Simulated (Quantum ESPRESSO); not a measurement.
# CeO2 (invented, started as CdI2): band edges, effective masses and transport, part 4 of 6

Wanted: the gap, valleys, effective masses and constant-relaxation-time transport of CeO2 (invented, started as CdI2).

Quantum ESPRESSO 7.5; DFT PBE, scalar-relativistic, plane waves, SSSP efficiency pseudopotentials.

So far, gap on the ground-state mesh (eV): step 2 (a first look on a coarse mesh) 1.22; step 3 (relaxation) 2.30. The relaxed cell has a = 3.621, c = 5.416 Å (conventional setting).

**5. Band mesh and path**

Transport needs the bands over the whole zone. They are solved at fixed density on 18×18×10 points, with empty bands.

File nscf.in:

```
&control
  verbosity = 'high'
   calculation = 'nscf'
   prefix = 'x'
   outdir = './tmp'
   pseudo_dir = './pseudo'
/
&system
  nbnd = 21
   ibrav = 0
   nat = 3
   ntyp = 2
   ecutwfc = 60.0
   ecutrho = 480.0
   occupations = 'fixed'
/
&electrons
  diago_full_acc = .true.
  diago_thr_init = 1.0d-9
   conv_thr = 1.0d-12
   mixing_beta = 0.7
   electron_maxstep = 100
/
ATOMIC_SPECIES
 Ce    140.1160  Ce.upf
 O      15.9990  O.upf
CELL_PARAMETERS angstrom
     3.621493131    0.000000000    0.000000000
    -1.810746566    3.136305051    0.000000000
     0.000000000    0.000000000    5.416138887
ATOMIC_POSITIONS crystal
 Ce     0.000000000   0.000000000   0.000000000
 O      0.333333333   0.666666667   0.167208150
 O      0.666666667   0.333333333   0.832791850
K_POINTS automatic
 18 18 10 0 0 0
```

Run with:

```sh
$ OMP_NUM_THREADS=1 mpirun -n 4 pw.x -nk 4 -in nscf.in > nscf.out
```

The log of the run:

```text
[banner, memory and clock lines left out]
Program PWSCF v.7.5

     file Ce.upf: wavefunction(s)  6S 0P 5D 0D 4F 0F renormalized
     file O.upf: wavefunction(s)  2P renormalized

     Atomic positions and unit cell read from directory:
     ./tmp/x.save/

     Message from routine setup:
     using ibrav=0 with symmetry is DISCOURAGED, use correct ibrav instead

     G-vector sticks info

     bravais-lattice index     =            0
     lattice parameter (alat)  =       6.8436  a.u.
     unit-cell volume          =     415.1379 (a.u.)^3
     number of atoms/cell      =            3
     number of atomic types    =            2
     number of electrons       =        24.00
     number of Kohn-Sham states=           21
     kinetic-energy cutoff     =      60.0000  Ry
     charge density cutoff     =     480.0000  Ry
     Exchange-correlation= SLA  PW   PBX  PBC
                           (   1   4   3   4   0   0   0)

     celldm(1)=   6.843630  celldm(2)=   0.000000  celldm(3)=   0.000000
     celldm(4)=   0.000000  celldm(5)=   0.000000  celldm(6)=   0.000000

     crystal axes: (cart. coord. in units of alat)
               a(1) = (   1.000000   0.000000   0.000000 )
               a(2) = (  -0.500000   0.866025   0.000000 )
               a(3) = (   0.000000   0.000000   1.495554 )

     reciprocal axes: (cart. coord. in units 2 pi/alat)
               b(1) = (  1.000000  0.577350 -0.000000 )
               b(2) = (  0.000000  1.154701  0.000000 )
               b(3) = (  0.000000 -0.000000  0.668648 )

     PseudoPot. # 1 for Ce read from file:
     ./pseudo/Ce.upf
     Pseudo is Projector augmented-wave + core cor, Zval = 12.0
     Shape of augmentation charge: BESSEL
     Using radial grid of 1102 points,  8 beta functions with:
                l(1) =   0
                l(2) =   0
                l(3) =   1
                l(4) =   1
                l(5) =   2
                l(6) =   2
                l(7) =   3
                l(8) =   3
     Q(r) pseudized with 0 coefficients

     PseudoPot. # 2 for O  read from file:
     ./pseudo/O.upf
     Pseudo is Projector augmented-wave + core cor, Zval =  6.0
     Shape of augmentation charge: BESSEL
     Using radial grid of 1095 points,  4 beta functions with:
                l(1) =   0
                l(2) =   0
                l(3) =   1
                l(4) =   1
     Q(r) pseudized with 0 coefficients

     atomic species   valence    mass     pseudopotential
     Ce               12.00   140.11600     Ce( 1.00)
     O                 6.00    15.99900     O ( 1.00)

     12 Sym. Ops., with inversion, found

   Cartesian axes

     site n.     atom                  positions (alat units)
         1        Ce     tau(   1) = (   0.0000000   0.0000000   0.0000000  )
         2        O      tau(   2) = (  -0.0000000   0.5773503   0.2500688  )
         3        O      tau(   3) = (   0.5000000   0.2886751   1.2454853  )

   Crystallographic axes

     site n.     atom                  positions (cryst. coord.)
         1        Ce     tau(   1) = (  0.0000000  0.0000000  0.0000000  )
         2        O      tau(   2) = (  0.3333333  0.6666667  0.1672082  )
         3        O      tau(   3) = (  0.6666667  0.3333333  0.8327919  )

     number of k points=   330
                       cart. coord. in units 2pi/alat
        k(    1) = (   0.0000000   0.0000000   0.0000000), wk =   0.0006173
        k(    2) = (   0.0000000   0.0000000   0.0668648), wk =   0.0012346
        k(    3) = (   0.0000000   0.0000000   0.1337297), wk =   0.0012346
        k(    4) = (   0.0000000   0.0000000   0.2005945), wk =   0.0012346
        k(    5) = (   0.0000000   0.0000000   0.2674594), wk =   0.0012346
        k(    6) = (   0.0000000   0.0000000  -0.3343242), wk =   0.0006173
        [...]

                       cryst. coord.
        k(    1) = (   0.0000000   0.0000000   0.0000000), wk =   0.0006173
        k(    2) = (   0.0000000   0.0000000   0.1000000), wk =   0.0012346
        k(    3) = (   0.0000000   0.0000000   0.2000000), wk =   0.0012346
        k(    4) = (   0.0000000   0.0000000   0.3000000), wk =   0.0012346
        k(    5) = (   0.0000000   0.0000000   0.4000000), wk =   0.0012346
        k(    6) = (   0.0000000   0.0000000  -0.5000000), wk =   0.0006173
        [...]

     Dense  grid:    73685 G-vectors     FFT dimensions: (  48,  48,  72)

     Smooth grid:    26067 G-vectors     FFT dimensions: (  36,  36,  54)

     Dynamical RAM for                 wfc:       1.04 MB

     Dynamical RAM for     wfc (w. buffer):       1.04 MB

     Dynamical RAM for           str. fact:       2.25 MB

     Dynamical RAM for           local pot:       0.00 MB

     Dynamical RAM for          nlocal pot:       2.39 MB

     Dynamical RAM for                qrad:       8.44 MB

     Dynamical RAM for          rho,v,vnew:       7.17 MB

     Dynamical RAM for           G-vectors:       4.42 MB

     Dynamical RAM for          h,s,v(r/c):       0.08 MB

     Dynamical RAM for          <psi|beta>:       0.02 MB

     Dynamical RAM for                 psi:       2.09 MB

     Dynamical RAM for                hpsi:       2.09 MB

     Dynamical RAM for                spsi:       2.09 MB

     Dynamical RAM for      wfcinit/wfcrot:       2.10 MB

     Dynamical RAM for           addusdens:     157.41 MB

     The potential is recalculated from file :
     ./tmp/x.save/charge-density

     Starting wfcs are   40 randomized atomic wfcs
     Checking if some PAW data can be deallocated...
       PAW data deallocated on    2 nodes for type:  1
       PAW data deallocated on    2 nodes for type:  2

     Band Structure Calculation
     Davidson diagonalization with overlap

     Computing kpt #:     1  of    83 on this pool

     Computing kpt #:     2  of    83 on this pool

     Computing kpt #:     3  of    83 on this pool

     Computing kpt #:     4  of    83 on this pool

     Computing kpt #:     5  of    83 on this pool

     Computing kpt #:     6  of    83 on this pool

     Computing kpt #:     7  of    83 on this pool

     Computing kpt #:     8  of    83 on this pool

     Computing kpt #:     9  of    83 on this pool

     Computing kpt #:    10  of    83 on this pool

     Computing kpt #:    11  of    83 on this pool

     Computing kpt #:    12  of    83 on this pool

     Computing kpt #:    13  of    83 on this pool

     Computing kpt #:    14  of    83 on this pool

     Computing kpt #:    15  of    83 on this pool

     Computing kpt #:    16  of    83 on this pool

[...]
Computing kpt #:    76  of    83 on this pool

     Computing kpt #:    77  of    83 on this pool

     Computing kpt #:    78  of    83 on this pool

     Computing kpt #:    79  of    83 on this pool

     Computing kpt #:    80  of    83 on this pool

     Computing kpt #:    81  of    83 on this pool

     Computing kpt #:    82  of    83 on this pool

     Computing kpt #:    83  of    83 on this pool

     ethr =  1.00E-09,  avg # of iterations = 34.0

     End of band structure calculation

          k = 0.0000 0.0000 0.0000 (  3283 PWs)   bands (ev):

   -27.7508 -12.5187 -11.0517  -9.8593  -9.8593  -8.1179   1.5382   1.5382
     2.3318   3.8100   4.0728   4.0728   6.7088   6.8922   6.8922   7.2205
     7.8562   7.8845   7.8845   9.8030  11.1411

          k = 0.0000 0.0000 0.0669 (  3289 PWs)   bands (ev):

   -27.7507 -12.5206 -11.0501  -9.8593  -9.8593  -8.1181   1.5388   1.5388
     2.3563   3.7817   4.0714   4.0714   6.7053   6.8925   6.8925   7.2205
     7.8474   7.8842   7.8842   9.8919  11.1351

          k = 0.0000 0.0000 0.1337 (  3271 PWs)   bands (ev):

   -27.7507 -12.5254 -11.0460  -9.8592  -9.8592  -8.1186   1.5405   1.5405
     2.4256   3.7031   4.0678   4.0678   6.6966   6.8934   6.8934   7.2205
     7.8268   7.8834   7.8834  10.1495  11.1194

          k = 0.0000 0.0000 0.2006 (  3277 PWs)   bands (ev):

   -27.7506 -12.5313 -11.0409  -9.8590  -9.8590  -8.1193   1.5425   1.5425
     2.5241   3.5932   4.0634   4.0634   6.6865   6.8944   6.8944   7.2205
     7.8051   7.8825   7.8825  10.5546  11.1001

     [... levels at further points cut ...]
          k =-0.2778 0.5453-0.2675 (  3241 PWs)   bands (ev):

   -27.4780 -13.4050 -12.8979 -10.3122  -8.4960  -7.8731   2.8011   3.3910
     3.4289   3.7965   3.9257   4.1740   6.8792   6.9077   6.9127   7.0321
     7.0790   7.2584   7.7109  10.9003  11.6819

     highest occupied, lowest unoccupied level (ev):     4.3769    6.6758

     XML data file, pseudopotentials, collected wavefunctions
```

It took 68 s on 4 MPI ranks of Arm Neoverse V2, shared host; peak memory 0.23 GiB.

This step gave:

| Item | Value |
| --- | --- |
| gap on the band mesh | 2.299 eV |

**6. Bands along a path**

Eigenvalues along a path through the zone show the dispersion between the points of the mesh.

A path through the symmetry points, for the eye.

bands.in, as its differences from nscf.in of step 5:

```diff
@@ -2,3 +2,3 @@
   verbosity = 'high'
-   calculation = 'nscf'
+   calculation = 'bands'
    prefix = 'x'
@@ -34,3 +34,12 @@
  O      0.666666667   0.333333333   0.832791850
-K_POINTS automatic
- 18 18 10 0 0 0
+K_POINTS crystal
+ 75
+   0.000000000  0.000000000  0.000000000 1
+   0.062500000  0.000000000  0.000000000 1
+   0.125000000  0.000000000  0.000000000 1
+   0.187500000  0.000000000  0.000000000 1
+   0.250000000  0.000000000  0.000000000 1
+   0.312500000  0.000000000  0.000000000 1
+   0.375000000  0.000000000  0.000000000 1
+   0.437500000  0.000000000  0.000000000 1
+      [... 67 more points cut here ...]
```

Run with:

```sh
$ OMP_NUM_THREADS=1 mpirun -n 4 pw.x -nk 4 -in bands.in > bands.out
```

The log of the run:

```text
[banner, memory and clock lines left out]
Program PWSCF v.7.5

     file Ce.upf: wavefunction(s)  6S 0P 5D 0D 4F 0F renormalized
     file O.upf: wavefunction(s)  2P renormalized

     Atomic positions and unit cell read from directory:
     ./tmp/x.save/

     Message from routine setup:
     using ibrav=0 with symmetry is DISCOURAGED, use correct ibrav instead

     G-vector sticks info

     bravais-lattice index     =            0
     lattice parameter (alat)  =       6.8436  a.u.
     unit-cell volume          =     415.1379 (a.u.)^3
     number of atoms/cell      =            3
     number of atomic types    =            2
     number of electrons       =        24.00
     number of Kohn-Sham states=           21
     kinetic-energy cutoff     =      60.0000  Ry
     charge density cutoff     =     480.0000  Ry
     Exchange-correlation= SLA  PW   PBX  PBC
                           (   1   4   3   4   0   0   0)

     celldm(1)=   6.843630  celldm(2)=   0.000000  celldm(3)=   0.000000
     celldm(4)=   0.000000  celldm(5)=   0.000000  celldm(6)=   0.000000

     crystal axes: (cart. coord. in units of alat)
               a(1) = (   1.000000   0.000000   0.000000 )
               a(2) = (  -0.500000   0.866025   0.000000 )
               a(3) = (   0.000000   0.000000   1.495554 )

     reciprocal axes: (cart. coord. in units 2 pi/alat)
               b(1) = (  1.000000  0.577350 -0.000000 )
               b(2) = (  0.000000  1.154701  0.000000 )
               b(3) = (  0.000000 -0.000000  0.668648 )

     PseudoPot. # 1 for Ce read from file:
     ./pseudo/Ce.upf
     Pseudo is Projector augmented-wave + core cor, Zval = 12.0
     Shape of augmentation charge: BESSEL
     Using radial grid of 1102 points,  8 beta functions with:
                l(1) =   0
                l(2) =   0
                l(3) =   1
                l(4) =   1
                l(5) =   2
                l(6) =   2
                l(7) =   3
                l(8) =   3
     Q(r) pseudized with 0 coefficients

     PseudoPot. # 2 for O  read from file:
     ./pseudo/O.upf
     Pseudo is Projector augmented-wave + core cor, Zval =  6.0
     Shape of augmentation charge: BESSEL
     Using radial grid of 1095 points,  4 beta functions with:
                l(1) =   0
                l(2) =   0
                l(3) =   1
                l(4) =   1
     Q(r) pseudized with 0 coefficients

     atomic species   valence    mass     pseudopotential
     Ce               12.00   140.11600     Ce( 1.00)
     O                 6.00    15.99900     O ( 1.00)

     12 Sym. Ops., with inversion, found

   Cartesian axes

     site n.     atom                  positions (alat units)
         1        Ce     tau(   1) = (   0.0000000   0.0000000   0.0000000  )
         2        O      tau(   2) = (  -0.0000000   0.5773503   0.2500688  )
         3        O      tau(   3) = (   0.5000000   0.2886751   1.2454853  )

   Crystallographic axes

     site n.     atom                  positions (cryst. coord.)
         1        Ce     tau(   1) = (  0.0000000  0.0000000  0.0000000  )
         2        O      tau(   2) = (  0.3333333  0.6666667  0.1672082  )
         3        O      tau(   3) = (  0.6666667  0.3333333  0.8327919  )

     number of k points=    75
                       cart. coord. in units 2pi/alat
        k(    1) = (   0.0000000   0.0000000   0.0000000), wk =   0.0266667
        k(    2) = (   0.0625000   0.0360844   0.0000000), wk =   0.0266667
        k(    3) = (   0.1250000   0.0721688   0.0000000), wk =   0.0266667
        k(    4) = (   0.1875000   0.1082532   0.0000000), wk =   0.0266667
        k(    5) = (   0.2500000   0.1443376   0.0000000), wk =   0.0266667
        k(    6) = (   0.3125000   0.1804220   0.0000000), wk =   0.0266667
        [...]

                       cryst. coord.
        k(    1) = (   0.0000000   0.0000000   0.0000000), wk =   0.0266667
        k(    2) = (   0.0625000   0.0000000   0.0000000), wk =   0.0266667
        k(    3) = (   0.1250000   0.0000000   0.0000000), wk =   0.0266667
        k(    4) = (   0.1875000  -0.0000000   0.0000000), wk =   0.0266667
        k(    5) = (   0.2500000   0.0000000   0.0000000), wk =   0.0266667
        k(    6) = (   0.3125000   0.0000000   0.0000000), wk =   0.0266667
        [...]

     Dense  grid:    73685 G-vectors     FFT dimensions: (  48,  48,  72)

     Smooth grid:    26067 G-vectors     FFT dimensions: (  36,  36,  54)

     Dynamical RAM for                 wfc:       1.04 MB

     Dynamical RAM for     wfc (w. buffer):       1.04 MB

     Dynamical RAM for           str. fact:       2.25 MB

     Dynamical RAM for           local pot:       0.00 MB

     Dynamical RAM for          nlocal pot:       2.39 MB

     Dynamical RAM for                qrad:       8.44 MB

     Dynamical RAM for          rho,v,vnew:       7.17 MB

     Dynamical RAM for           G-vectors:       4.42 MB

     Dynamical RAM for          h,s,v(r/c):       0.08 MB

     Dynamical RAM for          <psi|beta>:       0.02 MB

     Dynamical RAM for                 psi:       2.09 MB

     Dynamical RAM for                hpsi:       2.09 MB

     Dynamical RAM for                spsi:       2.09 MB

     Dynamical RAM for      wfcinit/wfcrot:       2.10 MB

     Dynamical RAM for           addusdens:     157.41 MB

     The potential is recalculated from file :
     ./tmp/x.save/charge-density

     Starting wfcs are   40 randomized atomic wfcs
     Checking if some PAW data can be deallocated...
       PAW data deallocated on    2 nodes for type:  1
       PAW data deallocated on    2 nodes for type:  2

     Band Structure Calculation
     Davidson diagonalization with overlap

     Computing kpt #:     1  of    19 on this pool

     Computing kpt #:     2  of    19 on this pool

     Computing kpt #:     3  of    19 on this pool

     Computing kpt #:     4  of    19 on this pool

     Computing kpt #:     5  of    19 on this pool

     Computing kpt #:     6  of    19 on this pool

     Computing kpt #:     7  of    19 on this pool

     Computing kpt #:     8  of    19 on this pool

     Computing kpt #:     9  of    19 on this pool

     Computing kpt #:    10  of    19 on this pool

     Computing kpt #:    11  of    19 on this pool

     Computing kpt #:    12  of    19 on this pool

     Computing kpt #:    13  of    19 on this pool

     Computing kpt #:    14  of    19 on this pool

     Computing kpt #:    15  of    19 on this pool

     Computing kpt #:    16  of    19 on this pool

     Computing kpt #:    17  of    19 on this pool

     Computing kpt #:    18  of    19 on this pool

     Computing kpt #:    19  of    19 on this pool

     ethr =  1.00E-09,  avg # of iterations = 31.9

     End of band structure calculation

          k = 0.0000 0.0000 0.0000 (  3283 PWs)   bands (ev):

   -27.7508 -12.5187 -11.0517  -9.8593  -9.8593  -8.1179   1.5382   1.5382
     2.3318   3.8100   4.0728   4.0728   6.7088   6.8922   6.8922   7.2205
     7.8562   7.8845   7.8845   9.8030  11.1411

          k = 0.0625 0.0361 0.0000 (  3287 PWs)   bands (ev):

   -27.7418 -12.4942 -11.3352  -9.8770  -9.5812  -8.1789   1.5901   1.6229
     2.3589   3.8097   4.0333   4.0726   6.7145   6.8903   6.8965   7.2172
     7.8224   7.8485   7.8513   9.8852  11.1358

          k = 0.1250 0.0722 0.0000 (  3273 PWs)   bands (ev):

   -27.7162 -12.4294 -11.8479  -9.9268  -9.1016  -8.3257   1.7370   1.8552
     2.4346   3.7656   3.9797   4.0738   6.7314   6.8848   6.9105   7.2042
     7.6715   7.7612   7.8377  10.0834  11.1228

          k = 0.1875 0.1083 0.0000 (  3275 PWs)   bands (ev):

   -27.6774 -12.5025 -12.1856  -9.9997  -8.8937  -8.2849   1.9529   2.1595
     2.5521   3.6363   4.0161   4.0807   6.7573   6.8759   6.9359   7.1730
     7.4897   7.6688   7.8186  10.2999  11.1055

     [... levels at further points cut ...]
          k = 0.3333 0.5774 0.0000 (  3252 PWs)   bands (ev):

   -27.4743 -13.1845 -13.1845 -10.2934  -8.1660  -8.1660   2.8928   3.5332
     3.5332   3.7098   3.7098   4.1865   6.8997   6.9046   6.9046   7.0658
     7.0658   7.2071   7.7509  10.0579  11.6555

     XML data file, pseudopotentials, collected wavefunctions
```

Wall time 17 s (4 MPI ranks); peak memory 0.23 GiB; 69 s of CPU time.

The electronic bands at the labelled points (eV, zero at the Fermi or highest occupied level of the dense run; v1 is the highest filled band, c1 the lowest empty one):

```csv
point,v4,v3,v2,v1,c1,c2,c3,c4
Γ,-2.04,-0.57,-0.30,-0.30,2.33,2.52,2.52,2.84
halfway,-1.59,-0.82,-0.28,-0.27,2.41,2.49,2.60,2.74
M,-0.51,-0.38,-0.19,-0.13,2.44,2.46,2.56,2.57
halfway,-0.58,-0.51,-0.31,-0.24,2.48,2.52,2.55,2.56
K,-0.84,-0.67,-0.67,-0.19,2.52,2.53,2.53,2.69
halfway,-1.61,-0.73,-0.57,-0.07,2.43,2.50,2.60,2.70
Γ,-2.04,-0.57,-0.30,-0.30,2.33,2.52,2.52,2.84
halfway,-1.90,-0.73,-0.31,-0.31,2.31,2.52,2.52,2.84
A,-1.71,-0.94,-0.32,-0.32,2.30,2.52,2.52,2.84
halfway,-1.62,-0.76,-0.28,-0.21,2.39,2.49,2.61,2.74
L,-0.37,-0.26,-0.26,-0.11,2.44,2.46,2.55,2.57
halfway,-0.57,-0.47,-0.24,-0.22,2.48,2.52,2.54,2.56
H,-0.95,-0.56,-0.56,-0.22,2.51,2.53,2.53,2.68
halfway,-1.74,-0.83,-0.30,-0.07,2.41,2.50,2.61,2.71
A,-1.71,-0.94,-0.32,-0.32,2.30,2.52,2.52,2.84
jump to L,-0.37,-0.26,-0.26,-0.11,2.44,2.46,2.55,2.57
halfway,-0.43,-0.34,-0.20,-0.12,2.44,2.46,2.55,2.57
M,-0.51,-0.38,-0.19,-0.13,2.44,2.46,2.56,2.57
jump to H,-0.95,-0.56,-0.56,-0.22,2.51,2.53,2.53,2.68
halfway,-0.91,-0.60,-0.60,-0.20,2.52,2.53,2.53,2.69
K,-0.84,-0.67,-0.67,-0.19,2.52,2.53,2.53,2.69
```

The path shows an indirect gap of 2.30 eV (valence top between H and A, conduction bottom at A). The least direct gap is 2.45 eV.

[end of part 4 of 6]

[Launcher and loader lines and one remark on files are left out of these logs.]

[Logs are printed without paths, hosts, clocks, repeated set-up lines and the standing remarks that a program may print on its own settings, such as how far it seeks lower states.]

[Hosts, paths, dates, database ids (printed as entryN), source tags and the programs' standing remarks are cut or masked in the printed files.]
